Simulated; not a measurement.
# Lattice dynamics of NaCl (model cell, started as zinc blende), part 3 of 3

Aim: the vibrations of NaCl (model cell, started as zinc blende), their spectra, and whether the structure is stable.

DFT PBE, scalar-relativistic, plane waves, PAW; PAW set soft_1.

So far. Step 3 (Tight relaxation): The forces vanish by symmetry and the pressure is 0.000 GPa, within the tolerances set. The cell now holds 30.58 Å³/atom. Step 4 (Zone-centre response): Before it was imposed, the acoustic sum rule was missed by 8.4e-4 eV/Å² and the charge sum rule by 4.1e-5 e. Small misses are needed for a sound result but don't prove that mesh and cutoff are converged. The lowest optical mode is real, 185 cm⁻¹. The relaxed cell has a = 6.254 Å (conventional setting).

The structure was built from a prototype and need not be the compound's stable phase.

## (5) Phonons on a q mesh (continued)

The phonon density of states has structure finer than the step of the table below, so its rows give means over 10 cm⁻¹, whole bins alone (the curve runs from 1 to 249 cm⁻¹). Peaks (cm⁻¹: height): 185.0: 0.590.

Tetrahedra on a 20×20×20 mesh, mean over bins of 2 cm-1. Interpolated from a 4×4×4 q mesh. Phonon density of states against wavenumber; means over each step:

```csv
wavenumber (cm⁻¹),phonon density of states (1/cm⁻¹/cell)
10,0.00169
20,0.00560
30,0.0120
40,0.0282
50,0.0355
60,0.0383
70,0.0352
80,0.0251
90,0.0247
100,0.0127
110,0.00752
120,0.0102
130,0.0149
140,0.0327
150,0.0155
160,2.7e-4
170,6.2e-5
180,0.0838
190,0.156
200,0.0197
210,0.0139
220,0.0111
230,0.00861
240,0.00566
```

The partial phonon density of states has structure finer than the step of the table below, so its rows give means over 10 cm⁻¹, whole bins alone (the curve runs from -10 to 266 cm⁻¹). Peaks (cm⁻¹: height): Cl 56.0: 0.0267, 142.8: 0.0360, 186.2: 0.118; Na 186.2: 0.187.

Phonopy on the run's constants, 15x15x15 mesh, Gaussian sigma 2.0 cm-1. Interpolated from a 4×4×4 q mesh. The partial phonon density of states by wavenumber; means over each step; values in 1/cm⁻¹/cell:

```csv
wavenumber (cm⁻¹),Cl,Na
0,1.3e-4,8.4e-5
10,0.00109,7.0e-4
20,0.00353,0.00230
30,0.00755,0.00494
40,0.0168,0.0111
50,0.0207,0.0137
60,0.0232,0.0155
70,0.0211,0.0141
80,0.0149,0.00978
90,0.0148,0.00936
100,0.00860,0.00517
110,0.00483,0.00244
120,0.00705,0.00317
130,0.0111,0.00398
140,0.0256,0.00487
150,0.0153,0.00175
160,7.3e-4,6.4e-5
170,4.1e-5,6.1e-4
180,0.0331,0.0617
190,0.0516,0.0926
200,0.00468,0.0151
210,0.00419,0.00988
220,0.00378,0.00751
230,0.00319,0.00567
240,0.00215,0.00354
250,5.3e-4,8.4e-4
260,3.5e-7,7.0e-7
```

Second derivatives of the energy by pair, one row for each kind of neighbour of each atom listed. Each entry sums the pair over the periodic images of the supercell that the q mesh stands for, and in a polar crystal it holds the long-range dipole part too. Force constants by pair, by row:

```csv
atom,neighbour,distance (Å),third of the trace (eV/Å²),along the pair's line (eV/Å²)
Na1,itself,0,2.23,–
Na1,Cl,2.708,-0.5395,-1.239
Na1,Na,4.423,-0.0084,-0.1943
Na1,Cl,5.186,-5.00e-4,0.0938
Na1,Na,6.254,-0.0023,-0.0495
Na1,Cl,6.816,0.0155,0.0689
Cl2,itself,0,2.419,–
Cl2,Na,2.708,-0.5395,-1.239
Cl2,Cl,4.423,-0.0269,-0.2179
Cl2,Na,5.186,-5.00e-4,0.0938
Cl2,Cl,6.254,-0.0024,-0.049
Cl2,Na,6.816,0.0155,0.0689
```

Harmonic thermodynamic functions per atom, from the density of states. Interpolated from a 4×4×4 q mesh. Thermodynamic functions, by row:

```csv
T (K),F_vib (meV/atom),S (J/mol-atom/K),C_V (J/mol-atom/K)
0,25.46,0,0
50,24.27,6.307,9.601
100,18.5,15.84,17.81
200,-5.89,30.14,22.71
300,-42.33,39.62,23.9
400,-87.16,46.57,24.35
500,-138.3,52.02,24.56
600,-194.7,56.51,24.68
700,-255.3,60.32,24.75
800,-319.5,63.63,24.79
900,-387,66.55,24.82
1000,-457.4,69.17,24.84
```

Harmonic mean-square displacement, third of the trace. Interpolated from a 4×4×4 q mesh. Mean square displacements, by row:

```csv
T (K),Na1 U_eq (Å²),Cl2 U_eq (Å²)
0,0.00683,0.00557
100,0.01811,0.01663
300,0.05003,0.04705
600,0.0992,0.09353
```

Symmetry leaves 8 wavevectors to solve. The lowest mode among them, the acoustic zeros apart, lies at q = (0, 0, 0.25) and is real, 28.1 cm⁻¹.

## (6) Another isotope

An isotope changes the mass and not the force constants, so no new electronic calculation is needed; the shifts show which modes move this element.

The same force constants with the mass of Cl changed from 35.450 to 36.966 u (phonopy, no LO-TO term). Both lists are sorted by frequency; levels can cross, so a row need not hold one and the same mode. Modes under 3 cm⁻¹ are left out. Isotope shifts, by row:

```csv
q,rank,natural mass (cm⁻¹),changed mass (cm⁻¹)
0 0 0,4,184.7,183.2
0 0 0,5,184.7,183.2
0 0 0,6,184.7,183.2
0 0 0.25,1,28.05,27.69
0 0 0.25,2,28.05,27.69
0 0 0.25,3,92.79,91.55
0 0 0.25,4,184.6,183.1
0 0 0.25,5,184.6,183.1
0 0 0.25,6,231.6,229.9
0 0 -0.5,1,39.31,38.81
0 0 -0.5,2,39.31,38.81
0 0 -0.5,3,156.8,153.7
0 0 -0.5,4,184.6,183.1
0 0 -0.5,5,184.6,183.1
0 0 -0.5,6,193.3,193.1
0 0.25 0.25,1,47.79,47.19
0 0.25 0.25,2,47.79,47.19
0 0.25 0.25,3,89.52,88.31
0 0.25 0.25,4,185,183.5
0 0.25 0.25,5,185,183.5
0 0.25 0.25,6,231.9,230.2
```

A mode of this element alone would shift by -2.07 %. The highest zone-centre frequency without the field goes from 184.7 to 183.2 cm⁻¹ (-0.8 %). The product of the frequency ratios over all optical modes at Γ is 0.976; the product rule, (m/m′)^(3k/2) (M′/M)^(3/2) with k = 1 such atoms and M the mass of the cell, gives 0.976.

## (7) Summary of results

```
space group after relaxation (within 0.01 Å)            : F-43m
volume per atom                                         : 30.6 Å³
gap on the k-mesh                                       : 4.85 eV
highest optical mode at the zone centre (no LO-TO term) : 185 cm⁻¹
top of the zone-centre spectrum with the field          : 250 cm⁻¹
lowest optical zone-centre mode                         : 185 cm⁻¹
mean high-frequency dielectric constant                 : 2.07
mean static dielectric constant                         : 3.80
largest Born charge (third of the trace)                : 1.01 e
lowest mode on the q mesh (acoustic modes at Γ apart)   : 28.1 cm⁻¹
highest frequency on the path or at a solved wavevector : 250 cm⁻¹
zero-point energy per atom                              : 25.5 meV
heat capacity at 300 K                                  : 23.9 J/(mol atoms K)
vibrational entropy at 300 K                            : 39.6 J/(mol atoms K)
Debye temperature (second moment)                       : 279 K
imaginary modes on the 4×4×4 q mesh                     : none
```

In words: The structure is a minimum as far as tested: no mode is imaginary at the 8 irreducible wavevectors of the 4×4×4 mesh, and the softest away from the acoustic zeros lies at 28 cm⁻¹. Without the field, the optical modes at Γ form one degenerate level at 185 cm⁻¹. With the macroscopic field of the longitudinal modes the top of the zone-centre spectrum lies at 250 cm⁻¹, against 185 cm⁻¹ without it. Lattice motion raises the mean dielectric constant from 2.074 to 3.804. The strongest infrared line is at 185 cm⁻¹. Averaged over orientations, the strongest Raman line at 532 nm and 300 K is at 185 cm⁻¹, among the modes without the field; their longitudinal partners can be Raman active too. On the path and the mesh, the widest gap between branches runs from 157 to 175 cm⁻¹. The program warns that the interpolation holds no quadrupole term, so branches close to Γ can be off in this crystal. The starting cell was built on a prototype and not taken from a measurement, so the phase need not exist. These are harmonic frequencies at zero temperature: anharmonic shifts, linewidths and thermal expansion are left out.

Run time: 46 s on 4 threads of Intel Xeon Platinum 8488C (Sapphire Rapids), shared host (DFPT phonons, PBE, NaCl, 2 atoms, k-mesh 8×8×8, cutoff 420 eV, q-mesh 4×4×4).

[Logs are printed without paths, hosts, clocks, repeated set-up lines and the standing remarks that a program may print on its own settings, such as how far it seeks lower states.]

[Hosts, paths, dates, database ids (printed as entryN), source tags and the programs' standing remarks are cut or masked in the printed files.]
